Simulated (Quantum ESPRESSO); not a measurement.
# 1T-PdS2, 1 layer: a series in the share of short-range exact exchange, part 2 of 3

Aim: how the results for 1T-PdS2, 1 layer change with the share of short-range exact exchange.

Quantum ESPRESSO 7.5; plane-wave DFT, PBE, SG15 norm-conserving pseudopotentials.

So far. Step 2 (Relaxing cell and ions of the reference):  The last row is no step: it is a fresh SCF in the final cell with a new plane-wave basis, -0 meV from the row before.

## 3. Ground state, 0

The self-consistent run of this member.

Level of this step: plane-wave DFT, PBE, SG15 norm-conserving pseudopotentials (Quantum ESPRESSO 7.5).

Input file m0.scf.in:

```
&control
  prefix = 'm0.scf'
  outdir = './out'
  pseudo_dir = './pseudo'
  calculation = 'scf'
  tprnfor = .true.
/
&system
  ibrav = 0
  nat = 3
  ntyp = 2
  ecutwfc = 60
  ecutrho = 240
  occupations = 'fixed'
  nbnd = 18
/
&electrons
  conv_thr = 1e-08
  mixing_beta = 0.6
  electron_maxstep = 120
/
ATOMIC_SPECIES
  S   32.0600  S_ONCV_PBE-1.2.upf
  Pd  106.4200  Pd_ONCV_PBE-1.2.upf
CELL_PARAMETERS angstrom
  3.55566184600000 0.00000000000000 0.00000000000000
  -1.77783092300000 3.07929348600000 0.00000000000000
  0.00000000000000 0.00000000000000 17.17826322300000
ATOMIC_POSITIONS crystal
  S   0.666666666700 0.333333333300 0.427535178500
  Pd  0.000000000000 0.000000000000 0.500000000000
  S   0.333333333300 0.666666666700 0.572464821500
K_POINTS automatic
  9 9 1 0 0 0
```

The run is started by

```sh
OMP_NUM_THREADS=1 mpirun -n 4 pw.x -nk 4 -in m0.scf.in > m0.scf.out
```

The program printed:

```text
[banner, memory and clock lines left out]
Program PWSCF v.7.5 starts
[citation notice left out]

[...]
Message from routine setup:
[...]
bravais-lattice index     =            0
     lattice parameter (alat)  =       6.7192  a.u.
     unit-cell volume          =    1269.2506 (a.u.)^3
     number of atoms/cell      =            3
     number of atomic types    =            2
     number of electrons       =        30.00
     number of Kohn-Sham states=           18
     kinetic-energy cutoff     =      60.0000  Ry
     charge density cutoff     =     240.0000  Ry
     scf convergence threshold =      1.0E-08
     mixing beta               =       0.6000
     number of iterations used =            8  plain     mixing
     Exchange-correlation= PBE
                           (   1   4   3   4   0   0   0)

[...]
PseudoPot. # 1 for S  read from file:
     ./pseudo/S_ONCV_PBE-1.2.upf
     Pseudo is Norm-conserving, Zval =  6.0
     Generated using ONCVPSP code by D. R. Hamann
     Using radial grid of  602 points,  4 beta functions with:
                l(1) =   0
                l(2) =   0
                l(3) =   1
                l(4) =   1

     PseudoPot. # 2 for Pd read from file:
     ./pseudo/Pd_ONCV_PBE-1.2.upf
     Pseudo is Norm-conserving, Zval = 18.0
     Generated using ONCVPSP code by D. R. Hamann
     Using radial grid of  602 points,  6 beta functions with:
                l(1) =   0
                l(2) =   0
                l(3) =   1
                l(4) =   1
                l(5) =   2
                l(6) =   2

     atomic species   valence    mass     pseudopotential
     S                 6.00    32.06000     S ( 1.00)
     Pd               18.00   106.42000     Pd( 1.00)

     12 Sym. Ops., with inversion, found

[...]
number of k points=    12
[...]
Dense  grid:    79709 G-vectors     FFT dimensions: (  36,  36, 162)

     Initial potential from superposition of free atoms

     starting charge      29.9346, renormalised to      30.0000

     negative rho (up, down):  1.161E-04 0.000E+00
     Starting wfcs are random

     per-process dynamical memory:    58.7 Mb

     Self-consistent Calculation

     iteration #  1     ecut=    60.00 Ry     beta= 0.60
     Davidson diagonalization with overlap
     ethr =  1.00E-02,  avg # of iterations = 12.8

     Threshold (ethr) on eigenvalues was too large:
     Diagonalizing with lowered threshold

     Davidson diagonalization with overlap
     ethr =  1.82E-04,  avg # of iterations =  3.6

     negative rho (up, down):  9.392E-06 0.000E+00

     total energy              =    -294.31213412 Ry
     estimated scf accuracy    <       0.05828751 Ry

     iteration #  2     ecut=    60.00 Ry     beta= 0.60
[...]
negative rho (up, down):  5.947E-06 0.000E+00

[...]
total energy              =    -294.30433573 Ry
     estimated scf accuracy    <       0.14019160 Ry

     iteration #  3     ecut=    60.00 Ry     beta= 0.60
[...]
negative rho (up, down):  2.755E-07 0.000E+00

[...]
total energy              =    -294.32833140 Ry
     estimated scf accuracy    <       0.00626943 Ry

     iteration #  4     ecut=    60.00 Ry     beta= 0.60
[...]
total energy              =    -294.32906251 Ry
     estimated scf accuracy    <       0.00034904 Ry

     iteration #  5     ecut=    60.00 Ry     beta= 0.60
[...]
total energy              =    -294.32911111 Ry
     estimated scf accuracy    <       0.00002225 Ry

     iteration #  6     ecut=    60.00 Ry     beta= 0.60
[...]
total energy              =    -294.32911889 Ry
     estimated scf accuracy    <       0.00000659 Ry

     iteration #  7     ecut=    60.00 Ry     beta= 0.60
[...]
total energy              =    -294.32911951 Ry
     estimated scf accuracy    <       0.00000052 Ry

     iteration #  8     ecut=    60.00 Ry     beta= 0.60
[...]
total energy              =    -294.32911972 Ry
     estimated scf accuracy    <       0.00000013 Ry

     iteration #  9     ecut=    60.00 Ry     beta= 0.60
[...]
End of self-consistent calculation

          k = 0.0000 0.0000 0.0000 (  9975 PWs)   bands (ev):

   -86.8691 -52.5711 -52.5711 -52.4854 -15.2509 -13.4627  -6.8896  -6.8896
    -6.6419  -4.7189  -4.7189  -2.7214  -2.3471  -1.8283  -1.8283   0.7114
     0.7114   3.7830

          k = 0.0000 0.1283 0.0000 ( 10007 PWs)   bands (ev):

   -86.8690 -52.5731 -52.5716 -52.4852 -15.1206 -13.4731  -6.8926  -6.8124
    -6.5121  -4.8761  -4.7926  -3.0279  -2.1503  -1.9528  -1.8502   0.1334
     0.5734   4.0539

[...]
highest occupied, lowest unoccupied level (ev):    -1.8283   -0.5959

!    total energy              =    -294.32911973 Ry
     estimated scf accuracy    <          7.3E-09 Ry

     The total energy is the sum of the following terms:
     one-electron contribution =   -1164.59328763 Ry
     hartree contribution      =     581.16356022 Ry
     xc contribution           =     -33.67541947 Ry
     ewald contribution        =     322.77602714 Ry

     convergence has been achieved in   9 iterations

     Forces acting on atoms (cartesian axes, Ry/au):

     atom    1 type  1   force =     0.00000000    0.00000000    0.00077916
     atom    2 type  2   force =     0.00000000    0.00000000    0.00000000
     atom    3 type  1   force =     0.00000000    0.00000000   -0.00077916

     Total force =     0.001102     Total SCF correction =     0.000251
     SCF correction compared to forces is large: reduce conv_thr to get better values

[...]
```

The job ended after 13 s (4 MPI ranks of Arm Neoverse V1, shared host; peak memory 0.45 GiB).

Read from the output:

```
free energy                          : -4004.5517 eV
valence top, on the run's zero       : -1.828 eV
conduction bottom, on the run's zero : -0.5959 eV
gap by band count                    : 1.232 eV
```

## 4. Electrostatic potential, 0

plot_num = 11 writes the bare and Hartree potential, from which vacuum levels or, in a crystal, the mean potential are read.

Input file m0.pot.in:

```
&inputpp
  prefix = 'm0.scf'
  outdir = './out'
  filplot = 'm0.pot.dat'
  plot_num = 11
/
```

The run is started by

```sh
OMP_NUM_THREADS=1 mpirun -n 4 pp.x -in m0.pot.in > m0.pot.out
```

The program printed:

```text
[banner, memory and clock lines left out]
Program POST-PROC v.7.5 starts

          URL

     ./out/m0.scf.save/

     IMPORTANT: XC functional enforced from input :
     Exchange-correlation= PBE
                           (   1   4   3   4   0   0   0)
     Any further DFT definition will be discarded
     Please, verify this is what you really want

     Calling punch_plot, plot_num =  11
     Writing data to file  m0.pot.dat
     Message from routine chdens:
     namelist plot not found or invalid, exiting
```

Elapsed: 0.74 s, on 4 MPI ranks; peak memory 0.09 GiB; 2.6 s of CPU time.

This step gave:

| Quantity | Value |
| --- | --- |
| potential in the middle of the vacuum, over the valence top | 6.353 eV |

Electrostatic potential energy of an electron; zero at the highest filled level of the SCF mesh. Potential energy, planar mean against z:

| z (Å) | potential energy, planar mean (eV) |
| --- | --- |
| 0.0 | 6.35 |
| 0.5 | 6.35 |
| 1.0 | 6.35 |
| 1.5 | 6.35 |
| 2.0 | 6.35 |
| 2.5 | 6.35 |
| 3.0 | 6.35 |
| 3.5 | 6.35 |
| 4.0 | 6.35 |
| 4.5 | 6.35 |
| 5.0 | 6.32 |
| 5.5 | 6.21 |
| 6.0 | 5.70 |
| 6.5 | 3.33 |
| 7.0 | -6.54 |
| 7.5 | -15.2 |
| 8.0 | -7.26 |
| 8.5 | -18.8 |
| 9.0 | -10.7 |
| 9.5 | -9.79 |
| 10.0 | -13.8 |
| 10.5 | 1.24 |
| 11.0 | 5.23 |
| 11.5 | 6.11 |
| 12.0 | 6.30 |
| 12.5 | 6.34 |
| 13.0 | 6.35 |
| 13.5 | 6.35 |
| 14.0 | 6.35 |
| 14.5 | 6.35 |
| 15.0 | 6.35 |
| 15.5 | 6.35 |
| 16.0 | 6.35 |
| 16.5 | 6.35 |
| 17.0 | 6.35 |

## 5. Ground state, 0.1

Level of this step: plane-wave DFT, screened hybrid with 0.1 exact exchange, SG15 norm-conserving pseudopotentials (Quantum ESPRESSO 7.5). input_dft overrides the functional of the files.

m1.scf.in, as its differences from the input of step 3:

```diff
@@ -1,3 +1,3 @@
 &control
-  prefix = 'm0.scf'
+  prefix = 'm1.scf'
   outdir = './out'
@@ -15,2 +15,8 @@
   nbnd = 18
+  input_dft = 'hse'
+  exx_fraction = 0.1
+  nqx1 = 3
+  nqx2 = 3
+  nqx3 = 1
+  ecutfock = 60
 /
```

The run is started by

```sh
OMP_NUM_THREADS=1 mpirun -n 4 pw.x -nk 4 -in m1.scf.in > m1.scf.out
```

The program printed:

```text
[banner, memory and clock lines left out]
Program PWSCF v.7.5 starts
[...]
Message from routine setup:
[...]
number of electrons       =        30.00
     number of Kohn-Sham states=           18
     kinetic-energy cutoff     =      60.0000  Ry
     charge density cutoff     =     240.0000  Ry
[...]
number of k points=    12
[...]
Dense  grid:    79709 G-vectors     FFT dimensions: (  36,  36, 162)
[...]
negative rho (up, down):  1.161E-04 0.000E+00
     Starting wfcs are random
[...]
negative rho (up, down):  9.392E-06 0.000E+00
[...]
estimated scf accuracy    <       0.05828751 Ry
[...]
negative rho (up, down):  5.947E-06 0.000E+00
[...]
estimated scf accuracy    <       0.14019160 Ry
[...]
negative rho (up, down):  2.755E-07 0.000E+00
[...]
estimated scf accuracy    <       0.00626943 Ry
[...]
estimated scf accuracy    <       0.00034904 Ry
[...]
estimated scf accuracy    <       0.00002225 Ry
[...]
estimated scf accuracy    <       0.00000659 Ry
[...]
estimated scf accuracy    <       0.00000052 Ry
[...]
estimated scf accuracy    <       0.00000013 Ry
[...]
highest occupied, lowest unoccupied level (ev):    -1.8283   -0.5959
!    total energy              =    -294.32911973 Ry
     estimated scf accuracy    <          7.3E-09 Ry
     convergence has been achieved in   9 iterations
[...]
estimated scf accuracy    <       0.00012275 Ry
[...]
estimated scf accuracy    <       0.00004943 Ry
[...]
estimated scf accuracy    <       0.00006623 Ry
[...]
estimated scf accuracy    <       0.00000034 Ry
[...]
estimated scf accuracy    <       0.00000008 Ry
[...]
highest occupied, lowest unoccupied level (ev):    -2.0464   -0.5623
!    total energy              =    -294.29561440 Ry
     estimated scf accuracy    <          6.0E-09 Ry
     convergence has been achieved in   6 iterations
[...]
estimated scf accuracy    <       0.00000448 Ry
[...]
estimated scf accuracy    <       0.00001546 Ry
[...]
estimated scf accuracy    <       0.00000009 Ry
[...]
estimated scf accuracy    <       0.00000001 Ry
[...]
highest occupied, lowest unoccupied level (ev):    -2.0482   -0.5568
!    total energy              =    -294.29568692 Ry
     estimated scf accuracy    <          3.4E-10 Ry
     convergence has been achieved in   5 iterations
[...]
estimated scf accuracy    <       0.00000004 Ry
[...]
estimated scf accuracy    <       0.00000010 Ry
[...]
highest occupied, lowest unoccupied level (ev):    -2.0484   -0.5562
!    total energy              =    -294.29568763 Ry
     estimated scf accuracy    <          1.7E-09 Ry
     convergence has been achieved in   3 iterations
[...]
!!   total energy              =    -294.29568763 Ry
[...]
Total force =     0.009644     Total SCF correction =     0.000055
[...]
```

It took 66 s on 4 MPI ranks; peak memory 2.7 GiB.

This step gave:

| Quantity | Value |
| --- | --- |
| free energy | -4004.0968 eV |
| valence top, on the run's zero | -2.048 eV |
| conduction bottom, on the run's zero | -0.5562 eV |
| gap by band count | 1.492 eV |

## 6. Self-consistent run, 0.3

Level of this step: plane-wave DFT, screened hybrid with 0.3 exact exchange, SG15 norm-conserving pseudopotentials (Quantum ESPRESSO 7.5). input_dft overrides the functional of the files.

m5.scf.in, as its differences from the input of step 5:

```diff
@@ -1,3 +1,3 @@
 &control
-  prefix = 'm1.scf'
+  prefix = 'm5.scf'
   outdir = './out'
@@ -16,3 +16,3 @@
   input_dft = 'hse'
-  exx_fraction = 0.1
+  exx_fraction = 0.3
   nqx1 = 3
```

The run is started by

```sh
OMP_NUM_THREADS=1 mpirun -n 4 pw.x -nk 4 -in m5.scf.in > m5.scf.out
```

The program printed:

```text
[banner, memory and clock lines left out]
Program PWSCF v.7.5 starts
[...]
Message from routine setup:
[...]
number of electrons       =        30.00
     number of Kohn-Sham states=           18
     kinetic-energy cutoff     =      60.0000  Ry
     charge density cutoff     =     240.0000  Ry
[...]
number of k points=    12
[...]
Dense  grid:    79709 G-vectors     FFT dimensions: (  36,  36, 162)
[...]
negative rho (up, down):  1.161E-04 0.000E+00
     Starting wfcs are random
[...]
negative rho (up, down):  9.392E-06 0.000E+00
[...]
estimated scf accuracy    <       0.05828751 Ry
[...]
negative rho (up, down):  5.947E-06 0.000E+00
[...]
estimated scf accuracy    <       0.14019160 Ry
[...]
negative rho (up, down):  2.755E-07 0.000E+00
[...]
estimated scf accuracy    <       0.00626943 Ry
[...]
estimated scf accuracy    <       0.00034904 Ry
[...]
estimated scf accuracy    <       0.00002225 Ry
[...]
estimated scf accuracy    <       0.00000659 Ry
[...]
estimated scf accuracy    <       0.00000052 Ry
[...]
estimated scf accuracy    <       0.00000013 Ry
[...]
highest occupied, lowest unoccupied level (ev):    -1.8283   -0.5959
!    total energy              =    -294.32911973 Ry
     estimated scf accuracy    <          7.3E-09 Ry
     convergence has been achieved in   9 iterations
[...]
estimated scf accuracy    <       0.00087121 Ry
[...]
estimated scf accuracy    <       0.00035751 Ry
[...]
estimated scf accuracy    <       0.00030136 Ry
[...]
estimated scf accuracy    <       0.00000145 Ry
[...]
estimated scf accuracy    <       0.00000026 Ry
[...]
estimated scf accuracy    <       0.00000002 Ry
[...]
highest occupied, lowest unoccupied level (ev):    -2.4811   -0.4933
!    total energy              =    -294.23297299 Ry
     estimated scf accuracy    <          2.7E-09 Ry
     convergence has been achieved in   7 iterations
[...]
estimated scf accuracy    <       0.00014101 Ry
[...]
estimated scf accuracy    <       0.00033917 Ry
[...]
estimated scf accuracy    <       0.00000290 Ry
[...]
estimated scf accuracy    <       0.00000013 Ry
[...]
highest occupied, lowest unoccupied level (ev):    -2.4938   -0.4514
!    total energy              =    -294.23448978 Ry
     estimated scf accuracy    <          1.3E-09 Ry
     convergence has been achieved in   5 iterations
[...]
estimated scf accuracy    <       0.00001476 Ry
[...]
estimated scf accuracy    <       0.00003733 Ry
[...]
estimated scf accuracy    <       0.00000020 Ry
[...]
estimated scf accuracy    <       0.00000001 Ry
[...]
highest occupied, lowest unoccupied level (ev):    -2.4971   -0.4426
!    total energy              =    -294.23457852 Ry
     estimated scf accuracy    <          2.0E-10 Ry
     convergence has been achieved in   5 iterations
[...]
estimated scf accuracy    <       0.00000114 Ry
[...]
estimated scf accuracy    <       0.00000281 Ry
[...]
estimated scf accuracy    <       0.00000002 Ry
[...]
highest occupied, lowest unoccupied level (ev):    -2.4979   -0.4405
!    total energy              =    -294.23458468 Ry
     estimated scf accuracy    <          1.0E-09 Ry
     convergence has been achieved in   4 iterations
[...]
estimated scf accuracy    <       0.00000005 Ry
[...]
estimated scf accuracy    <       0.00000011 Ry
[...]
highest occupied, lowest unoccupied level (ev):    -2.4980   -0.4399
!    total energy              =    -294.23458513 Ry
     estimated scf accuracy    <          1.8E-09 Ry
     convergence has been achieved in   3 iterations
[...]
highest occupied, lowest unoccupied level (ev):    -2.4982   -0.4400
!    total energy              =    -294.23458516 Ry
     estimated scf accuracy    <          3.0E-09 Ry
     convergence has been achieved in   1 iterations
[...]
!!   total energy              =    -294.23458517 Ry
[...]
Total force =     0.026780     Total SCF correction =     0.000116
[...]
```

It took 1.8 min on 4 MPI ranks; peak memory 2.7 GiB; 7.2 min of CPU time.

This step gave:

- free energy: -4003.2655 eV
- valence top, on the run's zero: -2.498 eV
- conduction bottom, on the run's zero: -0.4400 eV
- gap by band count: 2.058 eV

[end of part 2 of 3]

[Logs are printed without paths, hosts, clocks, repeated set-up lines and the standing remarks that a program may print on its own settings, such as how far it seeks lower states.]

[Hosts, paths, dates, database ids (printed as entryN), source tags and the programs' standing remarks are cut or masked in the printed files.]

[Maps of the electrostatic potential energy from the unnamed code leave out the sawtooth potential of an applied field or a dipole correction, so their vacuum need not be flat; planar profiles and work functions include it.]
